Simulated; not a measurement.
# Simulated STM of Rh(110)-(1x2)-N, top site, part 3 of 3

Wanted: filled- and empty-state images of Rh(110)-(1x2)-N, top site.

Plane-wave DFT, r2SCAN, built-in PAW (the session's first sound run).

So far. Step 2 (Relaxing the slab): The work function of the upper face is 5.67 eV. Step 3 (Images and spectra): Over the biases and setpoints the corrugation runs from 0.42 to 0.90 Å.

**4. The same run with other settings**

Level of this step: plane-wave DFT, r2SCAN, built-in PAW; Tersoff-Hamann images.

A run with a changed input: it repeats the earlier run that gave the images with kpoints.mp_grid.grid from [8, 22, 1] to [2, 6, 1]; its output block differs too.

File input.yaml:

```yaml
crystal:
  lattice:
    - [7.6, 0.0, 0.0]
    - [0.0, 2.6870057685, 0.0]
    - [0.0, 0.0, 24.5461938498]
  atoms:
    - { symbol: Rh, position: [0.0, 0.0, 0.3462858662] }
    - { symbol: Rh, position: [0.5, 0.0, 0.3462858662] }
    - { symbol: Rh, position: [0.25, 0.5, 0.4010195204] }
    - { symbol: Rh, position: [0.75, 0.5, 0.4010195204] }
    - { symbol: Rh, position: [0.0, 0.0, 0.4521601441] }
    - { symbol: Rh, position: [0.5, 0.0, 0.4538352107] }
    - { symbol: Rh, position: [0.2431803719, 0.5, 0.5123888252] }
    - { symbol: Rh, position: [0.7568196281, 0.5, 0.5123888252] }
    - { symbol: Rh, position: [0.0, 0.0, 0.5690614426] }
    - { symbol: Rh, position: [0.5, 0.0, 0.558221817] }
    - { symbol: "N", position: [0.0, 0.0, 0.6352074945] }
kpoints:
  mp_grid: { grid: [2, 6, 1] }
hamiltonian:
  xc: r2scan
scf:
  occupations: { method: fermi_dirac, width: 0.05 }
  convergence: { dr2_threshold: 1.0e-09 }
  n_extra_bands: 23
efield:
  axis: 3
  dipole_correction: true
  ramp_position: 0.97
  ramp_width: 0.06
output:
  band_densities: [{ e_range: [-0.7, 0] }, { e_range: [0, 0.7] }]
  write_potential: true
  write_density: true
  volumetric_format: npy
```

Started as:

```sh
$ dft run input.yaml --threads 4 --pin off --max-ram 12288MiB --backend cpu --events-out ev --progress --plain --runs-dir out
```

Numbers of over 12 decimals in the logs are rounded to 6 here.

Output:

```text
[...]
Crystal: 11 atoms, lattice volume = 501.264 Å³
Basis set: ecut = 500 eV, 12619 PW (Γ), exchange–correlation on 240×80×720 points (64 copies of the dense FFT grid, shifted against one another)
Bands: 111, of which v1, the nominal top of the filled ones, is band 88 counted from 1 (87 counted from 0)
Symmetry: 4 space group operations
[...]
k-points: 8 of 12
[...]
SCF iter   1: F=—  HF=-64529.291170 eV  |F-HF|=—  |Δ(HF+E_count)|=         —  Δρ=1.38e-2  dr2=2.32e0  dr2_τ=2.01e-1  ethr=1.77e-3  p=-0.093 e·Å  D=-3.35e-2 V/Å  ΔV_dip=0.82 eV  dr2_dipole=3.18e-1  V_vac-E_F(+/−)=5.57/4.74 eV  ⟨swp⟩=7.9  Hψ=3844  notcnv=0  defer=48
[...]
SCF iter  19: F=-64529.344345 eV  HF=-64529.344345 eV  |F-HF|=5.09e-10  |Δ(HF+E_count)|=  2.91e-11  Δρ=1.50e-7  dr2=3.69e-10  dr2_τ=9.05e-12  ethr=1.00e-12  p=-0.120 e·Å  D=-4.33e-2 V/Å  ΔV_dip=1.06 eV  dr2_dipole=1.82e-12  V_vac-E_F(+/−)=5.63/4.57 eV  ⟨swp⟩=4.1  Hψ=2091  notcnv=0
SCF 1 converged in 19 iterations: F = -64529.344345 eV  dr2 = 3.69e-10
[...]
SCF converged after 19 iterations
[...]
Free energy (F): -64529.344345 eV
[...]
Internal energy: -64529.184183 eV  (E = F + TS)
E sigma→0 (E₀):  -64529.264264 eV
Entropy (-TS):   -0.160163 eV (-14.560 meV/atom)
Fermi energy:    2.574871 eV
Dipole field:    D = -0.043295 V/Å  (p = -0.119933 e·Å, saw-weighted, corrected)
Work function:   Φ+ = 5.6335 eV   Φ− = 4.5708 eV
[...]
--- Band table (eV; the first three rows and the last of 8) ---
  k-point 0: bands = [... 84 lower, 1.9161, 2.3826, 2.3930, 2.6023, 2.6299, 2.7066, 2.9223, 2.9561, ... 19 higher]
  k-point 1: bands = [... 84 lower, 1.9166, 2.0033, 2.1480, 2.1702, 2.2177, 2.4498, 2.6756, 2.7887, ... 19 higher]
  k-point 2: bands = [... 84 lower, 2.2237, 2.4170, 2.5192, 2.5964, 2.8255, 2.8712, 2.9374, 3.0357, ... 19 higher]
  k-point 7: bands = [... 84 lower, 2.6526, 2.8980, 3.0041, 3.2832, 3.3139, 3.4258, 3.4386, 3.5197, ... 19 higher]
--- Band densities, each state counted as filled ---
  window                                       electrons  max residual (eV)  cut levels
  e_range: [-0.7, 0]                           12.166667             2.6e-6           0
  e_range: [0, 0.7]                            11.166667             4.7e-4           0
```

It took 38 s on 4 threads of Intel Xeon Platinum 8223CL at 3.00GHz (Skylake/Cascade Lake), shared host; peak memory 2.4 GiB; 2.4 min of CPU time.

```tsv
quantity	this run	earlier run	difference
work function, upper face (eV)	5.633	5.668	-0.034
work function, lower face (eV)	4.571	4.521	0.050
dipole along the normal (e·Å)	-0.1199	-0.1295	0.0095
decay constant at -0.7 V (Å⁻¹)	1.387	1.395	-0.0087
corrugation at -0.7 V, setpoint from 3 Å (Å)	0.6948	0.6436	0.051
decay constant at +0.7 V (Å⁻¹)	1.363	1.349	0.014
corrugation at +0.7 V, setpoint from 3 Å (Å)	0.6808	0.6674	0.013
```

What moves beyond 0.01 in its unit (for the dipole 0.5 % and 5e-5 e·Å, for corrugations under 0.1 Å a tenth of their size): dipole along the normal (+0.00953 e·Å), corrugation at -0.7 V, setpoint from 3 Å (+0.0512 Å), work function, lower face (+0.0499 eV), work function, upper face (-0.0345 eV) and decay constant at +0.7 V (+0.0136 Å⁻¹), among others.

The change shows in the results, which are not taken further.

**5. Varying the input**

Another changed input: it repeats the earlier run that gave the images with kpoints.mp_grid.shift to [0.5, 0.5, 0.0], scf.occupations.method from fermi_dirac to cold, scf.occupations.width from 0.05 to 0.001 and scf.lower_state_search to off; its output block differs too.

input.yaml: that of step 4 with these lines changed.

```diff
@@ -18,3 +18,3 @@
 kpoints:
-  mp_grid: { grid: [2, 6, 1] }
+  mp_grid: { grid: [8, 22, 1], shift: [0.5, 0.5, 0.0] }
 hamiltonian:
@@ -22,5 +22,6 @@
 scf:
-  occupations: { method: fermi_dirac, width: 0.05 }
+  occupations: { method: cold, width: 0.001 }
   convergence: { dr2_threshold: 1.0e-09 }
   n_extra_bands: 23
+  lower_state_search: "off"
 efield:
```

Output:

```text
[...]
Crystal: 11 atoms, lattice volume = 501.264 Å³
Basis set: ecut = 500 eV, 12619 PW (Γ), exchange–correlation on 240×80×720 points (64 copies of the dense FFT grid, shifted against one another)
Bands: 111, of which v1, the nominal top of the filled ones, is band 88 counted from 1 (87 counted from 0)
Symmetry: 4 space group operations
[...]
k-points: 44 of 176
[...]
SCF iter   1: F=—  HF=-64529.316425 eV  |F-HF|=—  |Δ(HF+E_count)|=         —  Δρ=1.28e-2  dr2=1.99e0  dr2_τ=2.00e-1  ethr=1.77e-3  p=-0.093 e·Å  D=-3.35e-2 V/Å  ΔV_dip=0.82 eV  dr2_dipole=3.80e-1  V_vac-E_F(+/−)=5.56/4.74 eV  ⟨swp⟩=8.0  Hψ=20020  notcnv=0  defer=419
[...]
SCF iter  30: F=-64529.385695 eV  HF=-64529.385695 eV  |F-HF|=8.44e-10  |Δ(HF+E_count)|=  2.47e-10  S|Δr|=    0.00e0  Δρ=1.63e-7  dr2=3.09e-10  dr2_τ=8.55e-12  ethr=1.00e-12  p=-0.130 e·Å  D=-4.68e-2 V/Å  ΔV_dip=1.15 eV  dr2_dipole=1.34e-11  V_vac-E_F(+/−)=5.67/4.52 eV  ⟨swp⟩=5.2  Hψ=7344  notcnv=0
SCF 1 converged in 30 iterations: F = -64529.385695 eV  dr2 = 3.09e-10
[...]
SCF converged after 30 iterations
Stability not checked: this state was not tested for a lower state beside it, because cold or Methfessel-Paxton smearing, or corrected tetrahedra, fill the levels in a way that the test cannot read (fill_not_monotonic; see scf.lower_state_search)
[...]
Free energy (F): -64529.385695 eV
[...]
Internal energy: -64529.385674 eV  (E = F + TS)
E sigma→0 (E₀):  -64529.385688 eV
Entropy (-TS):   -0.000021 eV (-0.002 meV/atom)
Fermi energy:    2.580846 eV
Step filling:    the computed levels leave a gap of 0.0000 eV = 0.0 smearing widths at the electron count; against every level under it full and every level over it empty, smearing changes F+E_penalty+E_count by -0.018 meV and its σ→0 estimate by -0.011 meV
Dipole field:    D = -0.046766 V/Å  (p = -0.129549 e·Å, saw-weighted, corrected)
Work function:   Φ+ = 5.6664 eV   Φ− = 4.5185 eV
[...]
--- Band table (eV; the first three rows and the last of 44) ---
  k-point 0: bands = [... 84 lower, 1.9550, 2.3235, 2.3691, 2.5295, 2.6200, 2.7085, 2.8690, 2.8976, ... 19 higher]
  k-point 1: bands = [... 84 lower, 2.0514, 2.1581, 2.3027, 2.3950, 2.4563, 2.5391, 2.7716, 2.7846, ... 19 higher]
  k-point 2: bands = [... 84 lower, 1.8770, 2.0227, 2.2234, 2.2461, 2.3389, 2.5042, 2.6237, 2.7914, ... 19 higher]
  k-point 43: bands = [... 84 lower, 2.6740, 2.8936, 3.0234, 3.2607, 3.2745, 3.3977, 3.4029, 3.4966, ... 19 higher]
--- Band densities, each state counted as filled ---
  window                                       electrons  max residual (eV)  cut levels
  e_range: [-0.7, 0]                           11.000000             3.6e-6           0
  e_range: [0, 0.7]                            11.318182             2.7e-4           0
```

It took 3.9 min on 4 threads; peak memory 4.4 GiB; 15 min of CPU time.

This step gave:

```yaml
work_function_upper_face: 5.666 eV
work_function_lower_face: 4.518 eV
decay_constant_at_minus_0p7_v: 1.398 Å⁻¹
decay_constant_at_plus_0p7_v: 1.354 Å⁻¹
step_between_the_vacuum_levels: 1.148 eV
```

Tip height over the top atom over a1 and a2. Constant current at the density 2.187e-06 e/Å^3, sample bias -0.7 V.

Values in Å, 12 rows by 16 columns, each cell a mean:
```
3.28 3.24 3.14 2.98 2.81 2.69 2.66 2.67 2.68 2.67 2.67 2.74 2.89 3.06 3.19 3.27
3.28 3.23 3.13 2.98 2.81 2.69 2.66 2.67 2.68 2.66 2.66 2.73 2.88 3.05 3.19 3.26
3.27 3.23 3.12 2.97 2.80 2.69 2.66 2.67 2.67 2.66 2.66 2.73 2.88 3.05 3.18 3.26
3.26 3.22 3.12 2.96 2.80 2.68 2.66 2.67 2.67 2.66 2.66 2.72 2.87 3.04 3.17 3.25
3.26 3.21 3.11 2.96 2.79 2.68 2.65 2.67 2.67 2.66 2.66 2.72 2.87 3.03 3.16 3.24
3.25 3.21 3.11 2.96 2.79 2.68 2.65 2.67 2.67 2.66 2.66 2.72 2.86 3.03 3.16 3.24
3.25 3.21 3.11 2.96 2.79 2.68 2.65 2.67 2.67 2.66 2.66 2.72 2.87 3.03 3.16 3.24
3.26 3.22 3.11 2.96 2.79 2.68 2.65 2.67 2.67 2.66 2.66 2.72 2.87 3.04 3.17 3.24
3.27 3.22 3.12 2.97 2.80 2.68 2.66 2.67 2.67 2.66 2.66 2.73 2.87 3.04 3.18 3.25
3.28 3.23 3.13 2.98 2.80 2.69 2.66 2.67 2.67 2.66 2.66 2.73 2.88 3.05 3.18 3.26
3.28 3.24 3.13 2.98 2.81 2.69 2.66 2.67 2.68 2.67 2.67 2.73 2.89 3.06 3.19 3.27
3.28 3.24 3.14 2.98 2.81 2.69 2.66 2.67 2.68 2.67 2.67 2.74 2.89 3.06 3.19 3.27
```
Columns: a1 from 0 to 0.967; rows upwards: a2 from 0 to 0.95.

Tip height over the top atom over a1 and a2. Constant current at the density 5.023e-06 e/Å^3, sample bias +0.7 V.

Ten even steps from '_' (2.61 Å) to '@' (3.29 Å):
```
%%%%%%%%##**++==--::..__________________..::--==++**##%%%%%%
@@%%%%%%##**++==--::..__________________..::--==++**##%%%%%%
@@@@%%%%##**++==--::..__________________..::--==++**##%%%%@@
@@@@%%%%##**++==--::..__________________..::--==++**##%%%%@@
@@@@@@%%##**++==--::..__________________..::--==++**##%%@@@@
@@@@@@%%%%##++==--::..__________________..::--==++##%%%%@@@@
@@@@@@%%%%##**==--::..__________________..::--==**##%%%%@@@@
@@@@@@%%%%##**==--::______________________::--==**##%%%%@@@@
@@@@@@@@%%##**==--::______________________::--==**##%%@@@@@@
@@@@@@@@%%##**==--::______________________::--==**##%%@@@@@@
@@@@@@@@%%##**==--::______________________::--==**##%%@@@@@@
@@@@@@%%%%##**==--::______________________::--==**##%%%%@@@@
@@@@@@%%%%##**==--::..__________________..::--==**##%%%%@@@@
@@@@@@%%%%##++==--::..__________________..::--==++##%%%%@@@@
@@@@@@%%##**++==--::..__________________..::--==++**##%%@@@@
@@@@%%%%##**++==--::..__________________..::--==++**##%%%%@@
@@@@%%%%##**++==--::..__________________..::--==++**##%%%%@@
@@%%%%%%##**++==--::..__________________..::--==++**##%%%%%%
%%%%%%%%##**++==--::..__________________..::--==++**##%%%%%%
%%%%%%%%##**++==--::..__________________..::--==++**##%%%%%%
```
Columns: a1 from 0 to 0.967; rows upwards: a2 from 0 to 0.95.

```tsv
quantity	this run	earlier run	difference
work function, upper face (eV)	5.666	5.668	-0.0015
work function, lower face (eV)	4.518	4.521	-0.0023
dipole along the normal (e·Å)	-0.1295	-0.1295	-8.9e-5
decay constant at -0.7 V (Å⁻¹)	1.398	1.395	0.0025
corrugation at -0.7 V, setpoint from 3 Å (Å)	0.6381	0.6436	-0.0055
decay constant at +0.7 V (Å⁻¹)	1.354	1.349	0.0047
corrugation at +0.7 V, setpoint from 3 Å (Å)	0.6807	0.6674	0.013
```

What moves beyond 0.01 in its unit (for the dipole 0.5 % and 5e-5 e·Å, for corrugations under 0.1 Å a tenth of their size): corrugation at +0.7 V, setpoint from 3 Å (+0.0133 Å).

**6. Summary of results**

```yaml
work_function: 5.67 eV
filled_states_sample_bias_minus_0p2_v_setpoint_the_mean_density_at_3_a: corrugation 0.76 Å, highest over N
filled_states_sample_bias_minus_0p2_v_setpoint_the_mean_density_at_5_a: corrugation 0.53 Å, highest 1.3 Å off the nearest upper atom (N)
filled_states_sample_bias_minus_0p7_v_setpoint_the_mean_density_at_3_a: corrugation 0.64 Å, highest over N
filled_states_sample_bias_minus_0p7_v_setpoint_the_mean_density_at_5_a: corrugation 0.42 Å, highest over N
filled_states_sample_bias_minus_1p5_v_setpoint_the_mean_density_at_3_a: corrugation 0.76 Å, highest over N
filled_states_sample_bias_minus_1p5_v_setpoint_the_mean_density_at_5_a: corrugation 0.53 Å, highest over N
empty_states_sample_bias_plus_0p2_v_setpoint_the_mean_density_at_3_a: corrugation 0.90 Å, highest 1.3 Å off the nearest upper atom (N)
empty_states_sample_bias_plus_0p2_v_setpoint_the_mean_density_at_5_a: corrugation 0.59 Å, highest 1.3 Å off the nearest upper atom (N)
empty_states_sample_bias_plus_0p7_v_setpoint_the_mean_density_at_3_a: corrugation 0.67 Å, highest 1.3 Å off the nearest upper atom (N)
empty_states_sample_bias_plus_0p7_v_setpoint_the_mean_density_at_5_a: corrugation 0.42 Å, highest 1.3 Å off the nearest upper atom (N)
empty_states_sample_bias_plus_1p5_v_setpoint_the_mean_density_at_3_a: corrugation 0.75 Å, highest 1.3 Å off the nearest upper atom (N)
empty_states_sample_bias_plus_1p5_v_setpoint_the_mean_density_at_5_a: corrugation 0.46 Å, highest 1.3 Å off the nearest upper atom (N)
```

In words: The bright spots lie over N or, by bias and height, over a site between the upper atoms in the filled states and over a site between the upper atoms in the empty states, with corrugations from 0.42 to 0.90 Å. Between 3 and 5 Å the density falls as exp(−2κz) with κ from 1.29 to 1.43 Å⁻¹, so the current drops by a factor of 13 to 17 per ångström. The Tersoff-Hamann model takes an s-wave tip and leaves out forces between tip and sample. The in-plane cell was held at the value typed in, not relaxed. Spin-orbit coupling is left out, which matters for the bands of elements this heavy.

[Logs are printed without paths, hosts, clocks, repeated set-up lines and the standing remarks that a program may print on its own settings, such as how far it seeks lower states.]

[Hosts, paths, dates, database ids (printed as entryN), source tags and the programs' standing remarks are cut or masked in the printed files.]
